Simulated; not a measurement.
# B on Fe(100): change of the work function, part 3 of 5

How does B on the hollow site change the work function of Fe(100) as the layer fills?

Plane-wave DFT, PBEsol, built-in PAW (the session's first sound run).

So far, work function, upper face (eV): step 2 (the clean slab) 3.99.

**3. The covered slab, k-mesh 5×5×1, coverage 0.25 ML (continued)**

ELF in the ca plane at fractional y = 0.250, with atoms of Fe and B within 0.2 Å of it. It is the smooth field of the valence electrons, not physical close to the nuclei.

Values, 8 rows by 16 columns, each cell a mean:
```
0.12 0.28 0.36 0.23 0.27 0.32 0.22 0.30 0.32 0.19 0.04 0.00 0.00 0.00 0.00 0.00
0.14 0.36 0.30 0.54 0.34 0.25 0.62 0.27 0.33 0.12 0.02 0.00 0.00 0.00 0.00 0.00
0.13 0.35 0.32 0.43 0.30 0.27 0.48 0.27 0.33 0.13 0.02 0.00 0.00 0.00 0.00 0.00
0.12 0.26 0.36 0.26 0.30 0.34 0.24 0.32 0.34 0.26 0.06 0.00 0.00 0.00 0.00 0.00
0.12 0.28 0.36 0.23 0.27 0.32 0.22 0.37 0.63 0.58 0.16 0.01 0.00 0.00 0.00 0.00
0.14 0.37 0.30 0.54 0.35 0.27 0.63 0.40 0.30 0.65 0.25 0.02 0.00 0.00 0.00 0.00
0.14 0.35 0.32 0.42 0.30 0.27 0.48 0.40 0.47 0.66 0.23 0.02 0.00 0.00 0.00 0.00
0.12 0.26 0.36 0.27 0.30 0.34 0.24 0.36 0.55 0.50 0.13 0.01 0.00 0.00 0.00 0.00
```
Columns run along c (16.0 Å, from fractional 0.28 to 0.94 of the cell), rows up along a (5.7 Å). Atoms in or near the plane, at fractional coordinates: Fe at (0.43, 0.25), Fe at (0.54, 0.25), Fe at (0.43, 0.75), Fe at (0.54, 0.75), B at (0.62, 0.25).

Electrostatic potential energy in the ca plane at fractional y = 0.250, with atoms of Fe and B within 0.2 Å of it. With pseudopotentials it is smooth inside the atoms' cores, unlike the true potential.

Ten even steps from '0' (-48 eV) to '9' (7 eV), each cell a mean:
```
99999999998999999889999999999999999999999999
99999999864689997546899999999999999999999999
99999998510158983002799999999999999999999999
99999998400048972001699999999999999999999999
99999998510158983002799999999999999999999999
99999999864689997556899999999999999999999999
99999999998999999889999999999999999999999999
99999999999999999999999999999999999999999999
99999999887889998778998899999999999999999999
99999999731379974226885468999999999999999999
99999998400048861003760027999999999999999999
99999998400048861003760027999999999999999999
99999999731379974126885468999999999999999999
99999999987899998778998899999999999999999999
99999999999999999999999999999999999999999999
```
Columns run along c (16.0 Å, from fractional 0.28 to 0.94 of the cell; values clipped at the 3rd and 97th percentile), rows up along a (5.7 Å). Atoms in or near the plane, at fractional coordinates: Fe at (0.43, 0.25), Fe at (0.54, 0.25), Fe at (0.43, 0.75), Fe at (0.54, 0.75), B at (0.62, 0.25).

The relaxation took 4 steps and lowered the energy by 0.29 eV; the largest force on the free atoms ends at 0.018 eV/Å.

By hand: a sheet of dipoles makes a step −p/(ε₀A) in the electron's potential. With e/ε₀ = 180.95 V·Å, p = -0.1310 e·Å and A = 32.95 Å², that is −180.95 × (-0.1310) / 32.95 = +0.719 eV, and the two vacuum levels of the run differ by +0.719 eV.

The covered face has 4.64 eV, +0.65 eV against the clean one; the bare back face has moved by +0.00 eV, a measure of how thin the slab is.

**4. The covered slab, k-mesh 5×5×1, coverage 0.5 ML**

System of this step: Fe10B (B/Fe(100)). The cell holds 22 atoms: 20 Fe and 2 B. Its edges and angles: a = 5.740 Å, b = 5.740 Å, c = 24.207 Å, α = 90.0°, β = 90.0°, γ = 90.0°. Vacuum lies along c.

Another coverage, to see how the dipoles act on each other as their distance changes.

input.yaml reads:

```yaml
crystal:
  lattice:
    - [5.74, 0.0, 0.0]
    - [0.0, 5.74, 0.0]
    - [0.0, 0.0, 24.2068879758]
  atoms:
    - { symbol: Fe, position: [0.0, 0.0, 0.3717950035], spin: 2.97 }
    - { symbol: Fe, position: [0.25, 0.25, 0.4310756513], spin: 2.3 }
    - { symbol: Fe, position: [0.0, 0.0, 0.4869003495], spin: 2.38 }
    - { symbol: Fe, position: [0.25, 0.25, 0.5444765354], spin: 2.18 }
    - { symbol: Fe, position: [0.0, 0.0, 0.5976477483], spin: 2.86 }
    - { symbol: Fe, position: [0.0, 0.5, 0.3717950035], spin: 2.97 }
    - { symbol: Fe, position: [0.25, 0.75, 0.4310756513], spin: 2.3 }
    - { symbol: Fe, position: [0.0, 0.5, 0.4869003495], spin: 2.38 }
    - { symbol: Fe, position: [0.25, 0.75, 0.5444765354], spin: 2.18 }
    - { symbol: Fe, position: [0.0, 0.5, 0.5976477483], spin: 2.86 }
    - { symbol: Fe, position: [0.5, 0.0, 0.3717950035], spin: 2.97 }
    - { symbol: Fe, position: [0.75, 0.25, 0.4310756513], spin: 2.3 }
    - { symbol: Fe, position: [0.5, 0.0, 0.4869003495], spin: 2.38 }
    - { symbol: Fe, position: [0.75, 0.25, 0.5444765354], spin: 2.18 }
    - { symbol: Fe, position: [0.5, 0.0, 0.5976477483], spin: 2.86 }
    - { symbol: Fe, position: [0.5, 0.5, 0.3717950035], spin: 2.97 }
    - { symbol: Fe, position: [0.75, 0.75, 0.4310756513], spin: 2.3 }
    - { symbol: Fe, position: [0.5, 0.5, 0.4869003495], spin: 2.38 }
    - { symbol: Fe, position: [0.75, 0.75, 0.5444765354], spin: 2.18 }
    - { symbol: Fe, position: [0.5, 0.5, 0.5976477483], spin: 2.86 }
    - { symbol: B, position: [0.25, 0.25, 0.6282049965] }
    - { symbol: B, position: [0.75, 0.75, 0.6282049965] }
magnetization:
  spin_polarized: true
kpoints:
  mp_grid: { grid: [5, 5, 1] }
hamiltonian:
  xc: pbesol
scf:
  occupations: { method: fermi_dirac, width: 0.1 }
  convergence: { dr2_threshold: 1.0e-08 }
efield:
  axis: 3
  dipole_correction: true
  ramp_position: 0.97
  ramp_width: 0.06
relax:
  f_tol: 0.02
  max_steps: 60
  constraints: [{ sites: [0, 1, 5, 6, 10, 11, 15, 16] }]
output:
  bader: true
  dos: { projected: true, e_range: [-8, 4] }
  write_potential: true
  write_density: true
  volumetric_format: npy
```

The run is started by

```console
> dft run input.yaml --threads 4 --pin off --max-ram 12288MiB --backend cpu --events-out ev --progress --plain --runs-dir out
```

Numbers of over 12 decimals in the logs are rounded to 6 here.

Output:

```text
[...]
Crystal: 22 atoms, lattice volume = 797.559 Å³
Basis set: ecut = 420 eV, 15677 PW (Γ), exchange–correlation on 80×80×324 points (8 copies of the dense FFT grid, shifted against one another)
Bands: 227, of which v1, the nominal top of the filled ones, is band 163 counted from 1 (162 counted from 0)
Symmetry: 16 space group operations
k-points: 6 of 25
[...]
Starting moments: Σ|m| = 50.76 μB on 20 of 22 sites
[...]
SCF iter   1: F=—  HF=-89273.199231 eV  |F-HF|=—  |Δ(HF+E_count)|=         —  Δρ=4.50e-2 (↑2.64e-2 ↓4.50e-2)  dr2=6.55e1  dr2_m=2.32e0  M=47.583 μB ∫|m|=49.040 μB  β_m=1.00  ethr=3.10e-3  p=-0.000 e·Å  D=-1.86e-6 V/Å  ΔV_dip=0.00 eV  dr2_dipole=8.77e0  V_vac-E_F(+/−)=7.68/7.68 eV  ⟨swp⟩=10.3  Hψ=15315  notcnv=0  defer=106
[...]
SCF iter  17: F=-89270.770013 eV  HF=-89270.770013 eV  |F-HF|=2.74e-9  |Δ(HF+E_count)|=   1.95e-8  Δρ=5.54e-7 (↑5.35e-7 ↓5.54e-7)  dr2=8.17e-9  dr2_m=1.58e-10  M=46.951 μB ∫|m|=50.289 μB  ethr=1.46e-12  p=-0.293 e·Å  D=-6.65e-2 V/Å  ΔV_dip=1.61 eV  dr2_dipole=2.34e-11  V_vac-E_F(+/−)=5.54/3.93 eV  ⟨swp⟩=16.3  Hψ=22186  notcnv=0
SCF 1 converged in 17 iterations: F = -89270.770013 eV  dr2 = 8.17e-9
[...]
relax step   1: F+E_penalty+E_count = -89270.77001281 eV  Δ(F+E_penalty+E_count) = +0.000e0 eV  max|allowed force component| = 1.402e0 eV/Å  Δτ_max = 0.0000 Å  (17 SCF iters, accepted)
[...]
SCF iter  13: F=-89271.125888 eV  HF=-89271.125888 eV  |F-HF|=3.84e-9  |Δ(HF+E_count)|=  6.84e-10  Δρ=4.51e-7 (↑2.26e-7 ↓4.51e-7)  dr2=5.03e-9  dr2_m=1.10e-10  M=47.112 μB ∫|m|=50.366 μB  ethr=1.00e-12  p=-0.280 e·Å  D=-6.35e-2 V/Å  ΔV_dip=1.54 eV  dr2_dipole=4.25e-10  V_vac-E_F(+/−)=5.48/3.94 eV  ⟨swp⟩=11.8  Hψ=17510  notcnv=0
SCF 2 converged in 13 iterations: F = -89271.125888 eV  dr2 = 5.03e-9
relax step   2: F+E_penalty+E_count = -89271.12588817 eV  Δ(F+E_penalty+E_count) = -3.559e-1 eV  max|allowed force component| = 8.071e-1 eV/Å  Δτ_max = 0.0686 Å  (13 SCF iters, accepted)
SCF iter   1: F=—  HF=-89271.267509 eV  |F-HF|=—  |Δ(HF+E_count)|=         —  Δρ=3.53e-3 (↑3.26e-3 ↓3.53e-3)  dr2=5.42e-2  dr2_m=6.24e-2  M=47.212 μB ∫|m|=50.408 μB  β_m=1.00  ethr=1.53e-4  p=-0.280 e·Å  D=-6.35e-2 V/Å  ΔV_dip=1.54 eV  dr2_dipole=4.13e-3  V_vac-E_F(+/−)=5.48/3.94 eV  ⟨swp⟩=4.8  Hψ=7960  notcnv=0  defer=273
[...]
SCF iter  12: F=-89271.318706 eV  HF=-89271.318706 eV  |F-HF|=1.02e-10  |Δ(HF+E_count)|=   4.05e-9  Δρ=3.86e-7 (↑3.34e-7 ↓3.86e-7)  dr2=3.30e-9  dr2_m=1.82e-10  M=47.241 μB ∫|m|=50.386 μB  ethr=1.49e-12  p=-0.254 e·Å  D=-5.77e-2 V/Å  ΔV_dip=1.40 eV  dr2_dipole=4.84e-11  V_vac-E_F(+/−)=5.36/3.96 eV  ⟨swp⟩=12.0  Hψ=17927  notcnv=0
SCF 3 converged in 12 iterations: F = -89271.318706 eV  dr2 = 3.30e-9
relax step   3: F+E_penalty+E_count = -89271.31870620 eV  Δ(F+E_penalty+E_count) = -1.928e-1 eV  max|allowed force component| = 5.726e-2 eV/Å  Δτ_max = 0.0853 Å  (12 SCF iters, accepted)
[...]
relax step   4: F+E_penalty+E_count = -89271.31961765 eV  Δ(F+E_penalty+E_count) = -9.115e-4 eV  max|allowed force component| = 2.207e-2 eV/Å  Δτ_max = 0.0120 Å  (12 SCF iters, accepted)
SCF iter   1: F=—  HF=-89271.319664 eV  |F-HF|=—  |Δ(HF+E_count)|=         —  Δρ=2.40e-4 (↑2.40e-4 ↓1.91e-4)  dr2=6.33e-4  dr2_m=2.51e-4  M=47.293 μB ∫|m|=50.443 μB  β_m=1.00  ethr=1.65e-6  p=-0.253 e·Å  D=-5.73e-2 V/Å  ΔV_dip=1.39 eV  dr2_dipole=1.38e-4  V_vac-E_F(+/−)=5.35/3.96 eV  ⟨swp⟩=2.7  Hψ=4871  notcnv=0  defer=127
[...]
SCF iter  11: F=-89271.319798 eV  HF=-89271.319798 eV  |F-HF|=1.40e-9  |Δ(HF+E_count)|=   1.32e-9  Δρ=1.93e-7 (↑9.89e-8 ↓1.93e-7)  dr2=9.27e-10  dr2_m=1.11e-10  M=47.290 μB ∫|m|=50.437 μB  ethr=1.00e-12  p=-0.253 e·Å  D=-5.73e-2 V/Å  ΔV_dip=1.39 eV  dr2_dipole=2.64e-10  V_vac-E_F(+/−)=5.35/3.96 eV  ⟨swp⟩=9.6  Hψ=16198  notcnv=0
SCF 5 converged in 11 iterations: F = -89271.319798 eV  dr2 = 9.27e-10
relax step   5: F+E_penalty+E_count = -89271.31979767 eV  Δ(F+E_penalty+E_count) = -1.800e-4 eV  max|allowed force component| = 1.190e-3 eV/Å  Δτ_max = 0.0037 Å  (11 SCF iters, accepted)
[...]
SCF converged after 11 iterations
Magnetization: 47.2902 μB (186.6451 up, 139.3549 down)
Absolute magnetization: 50.4392 μB (∫|ρ↑−ρ↓|, with the PAW one-centre terms)
[...]
Per-site moments (μB) at R_I (Å): [(2.952067, 1.025266), (2.307648, 1.008491), (2.227189, 0.990584), (1.737254, 0.813451), (2.260659, 0.860909), (2.952067, 1.025266), (2.295076, 1.008491), (2.227189, 0.990584), (2.302760, 1.008227), (2.260659, 0.860909), (2.952067, 1.025266), (2.295076, 1.008491), (2.227189, 0.990584), (2.302760, 1.008227), (2.260659, 0.860909), (2.952067, 1.025266), (2.307648, 1.008491), (2.227189, 0.990584), (1.737254, 0.813451), (2.260659, 0.860909), (-0.211941, 0.813451), (-0.211941, 0.813451)]
Free energy (F): -89271.319798 eV
[...]
Internal energy: -89270.523611 eV  (E = F + TS)
E sigma→0 (E₀):  -89270.921704 eV
Entropy (-TS):   -0.796186 eV (-36.190 meV/atom)
Fermi energy:    2.280603 eV
Dipole field:    D = -0.057316 V/Å  (p = -0.252625 e·Å, saw-weighted, corrected)
Work function:   Φ+ = 5.3494 eV   Φ− = 3.9620 eV
[...]
--- Forces (eV/Å), atoms counted from 1 ---
  atom   1  Fe    -0.00000000    -0.00000000     0.79978987
  atom   2  Fe     0.00000000     0.00000000    -0.93298656
  atom   3  Fe    -0.00000000     0.00000000    -0.00018129
  atom   4  Fe    -0.00000000    -0.00000000    -0.00118969
  atom   5  Fe     0.00000000     0.00000000    -0.00036576
  atom   6  Fe    -0.00000000     0.00000000     0.79978987
  atom   7  Fe     0.00000000     0.00000000    -0.66446757
  atom   8  Fe    -0.00000000    -0.00000000    -0.00018129
  atom   9  Fe     0.00000000     0.00000000    -0.00039479
  atom  10  Fe     0.00000000    -0.00000000    -0.00036576
  atom  11  Fe    -0.00000000     0.00000000     0.79978987
  atom  12  Fe     0.00000000     0.00000000    -0.66446757
  atom  13  Fe    -0.00000000    -0.00000000    -0.00018129
  atom  14  Fe     0.00000000     0.00000000    -0.00039479
  atom  15  Fe     0.00000000    -0.00000000    -0.00036576
  atom  16  Fe    -0.00000000    -0.00000000     0.79978987
  atom  17  Fe     0.00000000     0.00000000    -0.93298656
  atom  18  Fe    -0.00000000     0.00000000    -0.00018129
  atom  19  Fe    -0.00000000     0.00000000    -0.00118969
  atom  20  Fe     0.00000000     0.00000000    -0.00036576
  atom  21  B     -0.00000000     0.00000000     0.00054045
  atom  22  B      0.00000000     0.00000000     0.00054045
  max |Σ_I F_I| component: 2.50e-5 eV/Å
--- Band table (eV; the first three rows and the last of 12) ---
  k-point 0 ↑: bands = [... 159 lower, 1.0783, 1.0877, 1.1240, 1.1240, 1.1577, 1.2523, 1.2552, 1.2644, ... 60 higher]
  k-point 1 ↑: bands = [... 159 lower, 1.0611, 1.0884, 1.1322, 1.1435, 1.1445, 1.1857, 1.2466, 1.2486, ... 60 higher]
  k-point 2 ↑: bands = [... 159 lower, 1.0447, 1.0581, 1.0591, 1.0838, 1.1151, 1.1810, 1.1815, 1.2096, ... 60 higher]
  k-point 5 ↓: bands = [... 159 lower, 3.4882, 3.5103, 3.5465, 3.5471, 3.6436, 3.6497, 3.6927, 3.7124, ... 60 higher]
--- Relaxed structure (5 steps of the walk, 5 accepted, 0 SCFs on fresh bases) ---
  F+E_penalty+E_count = -89271.31979767 eV   max|allowed force component| = 1.190e-3 eV/Å
  atoms:
    - { symbol: Fe, position: [0.0, 0.0, 0.371795] }
    - { symbol: Fe, position: [0.25, 0.25, 0.431076] }
    - { symbol: Fe, position: [0, 0, 0.487396] }
    - { symbol: Fe, position: [0.25, 0.25, 0.540434] }
    - { symbol: Fe, position: [0, 0, 0.601774] }
    - { symbol: Fe, position: [0.0, 0.5, 0.371795] }
    - { symbol: Fe, position: [0.25, 0.750000, 0.431076] }
    - { symbol: Fe, position: [0, 0.5, 0.487396] }
    - { symbol: Fe, position: [0.25, 0.750000, 0.545500] }
    - { symbol: Fe, position: [0, 0.5, 0.601774] }
    - { symbol: Fe, position: [0.5, 0.0, 0.371795] }
    - { symbol: Fe, position: [0.750000, 0.25, 0.431076] }
    - { symbol: Fe, position: [0.5, 0, 0.487396] }
    - { symbol: Fe, position: [0.750000, 0.25, 0.545500] }
    - { symbol: Fe, position: [0.5, 0, 0.601774] }
    - { symbol: Fe, position: [0.5, 0.5, 0.371795] }
    - { symbol: Fe, position: [0.750000, 0.750000, 0.431076] }
    - { symbol: Fe, position: [0.5, 0.5, 0.487396] }
    - { symbol: Fe, position: [0.750000, 0.750000, 0.540434] }
    - { symbol: Fe, position: [0.5, 0.5, 0.601774] }
    - { symbol: B, position: [0.25, 0.25, 0.621899] }
    - { symbol: B, position: [0.750000, 0.750000, 0.621899] }
--- Bader charges: 22 sites ---
  site symbol  charge [e]  shift [e]    m [muB]
     0     Fe      0.0603     0.0001     3.1082
     1     Fe     -0.0575     0.0000     2.2689
     2     Fe      0.0048     0.0001     2.2042
     3     Fe      0.0123     0.0025     1.7822
     4     Fe      0.2927     0.0031     2.3988
     5     Fe      0.0603     0.0001     3.1082
     6     Fe     -0.0691     0.0000     2.2586
     7     Fe      0.0048     0.0001     2.2042
     8     Fe      0.0041     0.0001     2.2759
     9     Fe      0.2927     0.0031     2.3988
    10     Fe      0.0603     0.0001     3.1082
    11     Fe     -0.0691     0.0000     2.2586
    12     Fe      0.0048     0.0001     2.2042
    13     Fe      0.0041     0.0001     2.2759
    14     Fe      0.2927     0.0031     2.3988
    15     Fe      0.0603     0.0001     3.1082
    16     Fe     -0.0575     0.0000     2.2689
    17     Fe      0.0049     0.0001     2.2042
    18     Fe      0.0123     0.0025     1.7822
    19     Fe      0.2927     0.0031     2.3988
    20      B     -0.6055     0.0089    -0.3628
    21      B     -0.6055     0.0089    -0.3628
  estimated error of the sums over rays = 6.9e-4 e
```

Run time: 11 min. Hardware: 4 threads of Arm Neoverse V2, shared host; peak memory 4.7 GiB.

Step by step:

```
step  energy less that of the first step (eV)  largest force component (eV/Å)
   1                                   0.0000                          1.4019
   2                                  -0.3559                          0.8071
   3                                  -0.5487                          0.0573
   4                                  -0.5496                          0.0221
   5                                  -0.5498                          0.0012
```

Forces are held to the 16 operations that the run works with; a distortion that breaks them can't arise in this run.

The atoms that moved most (Å):

```
atom     dx     dy      dz  length
 B21  0.000  0.000  -0.153   0.153
 B22  0.000  0.000  -0.153   0.153
 Fe5  0.000  0.000   0.100   0.100
Fe10  0.000  0.000   0.100   0.100
Fe15  0.000  0.000   0.100   0.100
Fe20  0.000  0.000   0.100   0.100
Fe19  0.000  0.000  -0.098   0.098
 Fe4  0.000  0.000  -0.098   0.098
```

Final coordinates:

```xyz
22
Lattice="5.7400 0.0000 0.0000 0.0000 5.7400 0.0000 0.0000 0.0000 24.2069" Properties=species:S:1:pos:R:3
Fe    0.0000    0.0000    9.0000
Fe    1.4350    1.4350   10.4350
Fe    0.0000    0.0000   11.7984
Fe    1.4350    1.4350   13.0822
Fe    0.0000    0.0000   14.5671
Fe    0.0000    2.8700    9.0000
Fe    1.4350    4.3050   10.4350
Fe    0.0000    2.8700   11.7984
Fe    1.4350    4.3050   13.2049
Fe    0.0000    2.8700   14.5671
Fe    2.8700    0.0000    9.0000
Fe    4.3050    1.4350   10.4350
Fe    2.8700    0.0000   11.7984
Fe    4.3050    1.4350   13.2049
Fe    2.8700    0.0000   14.5671
Fe    2.8700    2.8700    9.0000
Fe    4.3050    4.3050   10.4350
Fe    2.8700    2.8700   11.7984
Fe    4.3050    4.3050   13.0822
Fe    2.8700    2.8700   14.5671
B     1.4350    1.4350   15.0542
B     4.3050    4.3050   15.0542
```

Numbers from this step:

```
energy at zero smearing        : -89270.9217 eV
total moment                   : 47.29 μB
work function, upper face      : 5.349 eV
work function, lower face      : 3.962 eV
dipole along the normal        : -0.2526 e·Å
step between the vacuum levels : 1.387 eV
```

The density of states has structure finer than the step of the table below, so its rows give means over 0.25 eV, whole bins alone (the curve runs from -8 to 1.98 eV). Peaks (eV: height): total -1.680: 69.8, -1.470: 64.6, -1.230: 77.9, -1.050: 84.5, -0.990: 79.3, 1.110: 62.1, 1.710: 63.4; up -3.400: 54.3, -2.290: 45.9, -1.680: 46.8, -1.470: 49.9, -1.200: 52.1, -1.050: 62.3, -0.990: 57.7; down -1.530: 42.9, 0.810: 55.1, 0.990: 49.6, 1.230: 44.0, 1.320: 49.8, 1.530: 48.8, 1.710: 60.9.

Density of states against energy, zero at the Fermi level; means over each step; values in states/eV a cell:

```
energy (eV)  total     up   down
      -7.75  0.734  0.155  0.579
      -7.50   6.24   3.36   2.88
      -7.25   1.81  0.473   1.34
      -7.00   2.31   1.58  0.736
      -6.75   3.06   1.67   1.39
      -6.50   1.91  0.599   1.31
      -6.25   1.54  0.997  0.540
      -6.00   2.25   2.11  0.146
      -5.75   2.74   1.30   1.44
      -5.50   2.92   1.91   1.01
      -5.25   6.07   4.57   1.50
      -5.00   7.20   5.25   1.95
      -4.75   13.4   9.87   3.54
      -4.50   16.8   14.6   2.22
      -4.25   17.1   13.7   3.37
      -4.00   18.4   15.7   2.69
      -3.75   24.8   17.1   7.70
      -3.50   29.4   23.3   6.09
      -3.25   35.9   29.6   6.26
      -3.00   29.2   21.3   7.83
      -2.75   40.4   28.1   12.2
      -2.50   36.8   25.4   11.4
      -2.25   32.0   22.6   9.42
      -2.00   25.4   18.4   7.01
      -1.75   42.2   22.1   20.1
      -1.50   48.4   23.7   24.7
      -1.25   50.0   30.2   19.8
      -1.00   62.5   40.9   21.7
      -0.75   38.5   20.9   17.6
      -0.50   25.4   11.9   13.5
      -0.25   23.2   12.5   10.6
       0.00   27.0   10.2   16.7
       0.25   20.0   4.04   15.9
       0.50   16.3   5.60   10.7
       0.75   23.9   3.87   20.0
       1.00   27.1   5.34   21.7
       1.25   32.2   3.62   28.6
       1.50   34.0   5.21   28.8
       1.75   36.8   2.36   34.4
```

Projected DOS per atom over height of the atomic layer and energy from the Fermi level. Layers: Fe4 Fe4 Fe4 Fe4 Fe4 B2 from below.

Ten even steps from '_' (0.00 states/eV) to '@' (3.07 states/eV), each cell a mean:
```
--++**++--..
++++======..
==::::--==..
++......::..
++--------..
--====++==..
++@@@@@@##..
**@@######::
**======++..
##----==++::
%%======++..
++==++++==..
====::--::..
--::::::....
..::--::....
__......__..
____________
____________
____________
__________..
__________..
__________..
```
Columns: height of the atomic layer (Å) from 9 to 15.1 (not evenly spaced); rows upwards: energy from the Fermi level (eV) from -7.96 to 1.95.

Projected DOS per atom, spin up over height of the atomic layer and energy from the Fermi level. Layers: Fe4 Fe4 Fe4 Fe4 Fe4 B2 from below.

Values in states/eV, 22 rows by 6 columns, each cell a mean:
```
0.06 0.11 0.10 0.10 0.08 0.34
0.10 0.13 0.13 0.16 0.13 0.43
0.09 0.13 0.11 0.13 0.10 0.28
0.14 0.23 0.23 0.24 0.16 0.31
0.17 0.56 0.76 0.74 0.25 0.23
0.31 0.83 0.73 0.94 0.52 0.13
0.66 2.08 2.23 2.01 1.35 0.14
1.07 1.63 1.00 1.28 1.34 0.18
1.54 0.83 0.65 0.48 1.19 0.27
1.81 0.53 0.74 0.72 1.52 0.31
2.14 0.76 0.90 0.82 1.50 0.24
1.46 1.02 1.40 1.26 1.27 0.21
1.18 1.02 0.54 0.67 0.58 0.20
0.91 0.77 0.72 0.65 0.43 0.20
0.34 0.65 0.92 0.69 0.40 0.26
0.14 0.24 0.27 0.30 0.22 0.22
0.12 0.15 0.15 0.18 0.09 0.08
0.05 0.10 0.11 0.07 0.03 0.04
0.02 0.04 0.04 0.02 0.01 0.03
0.03 0.09 0.07 0.06 0.05 0.24
0.03 0.07 0.05 0.05 0.07 0.18
0.00 0.01 0.01 0.05 0.08 0.20
```
Columns: height of the atomic layer (Å) from 9 to 15.1 (not evenly spaced); rows upwards: energy from the Fermi level (eV) from -7.96 to 1.95.

Projected DOS per atom, spin down over height of the atomic layer and energy from the Fermi level. Layers: Fe4 Fe4 Fe4 Fe4 Fe4 B2 from below.

Ten even steps from '0' (0.00 states/eV) to '9' (1.82 states/eV), each cell a mean:
```
599960
977770
733460
812020
721250
333431
444452
566552
234431
232212
223311
012211
011111
000001
000001
000000
000000
000000
000000
000000
000001
000001
```
Columns: height of the atomic layer (Å) from 9 to 15.1 (not evenly spaced); rows upwards: energy from the Fermi level (eV) from -7.96 to 1.95.

Site moment by atom:

```
atom  site moment (μB)
 Fe1              2.95
 Fe2              2.31
 Fe3              2.23
 Fe4              1.74
 Fe5              2.26
 Fe6              2.95
 Fe7              2.30
 Fe8              2.23
 Fe9              2.30
Fe10              2.26
Fe11              2.95
Fe12              2.30
Fe13              2.23
Fe14              2.30
Fe15              2.26
Fe16              2.95
Fe17              2.31
Fe18              2.23
Fe19              1.74
Fe20              2.26
 B21             -0.21
 B22             -0.21
```

The relaxation took 5 steps and lowered the energy by 0.55 eV; the largest force on the free atoms ends at 0.0012 eV/Å.

The covered face has 5.35 eV, +1.36 eV against the clean one; the bare back face has moved by +0.04 eV, a measure of how thin the slab is.

(Part 3 of 5 ends here.)

[Logs are printed without paths, hosts, clocks, repeated set-up lines and the standing remarks that a program may print on its own settings, such as how far it seeks lower states.]

[Hosts, paths, dates, database ids (printed as entryN), source tags and the programs' standing remarks are cut or masked in the printed files.]

[Maps of the electrostatic potential energy from the program leave out the sawtooth potential of an applied field or a dipole correction, so their vacuum need not be flat; planar profiles and work functions include it.]
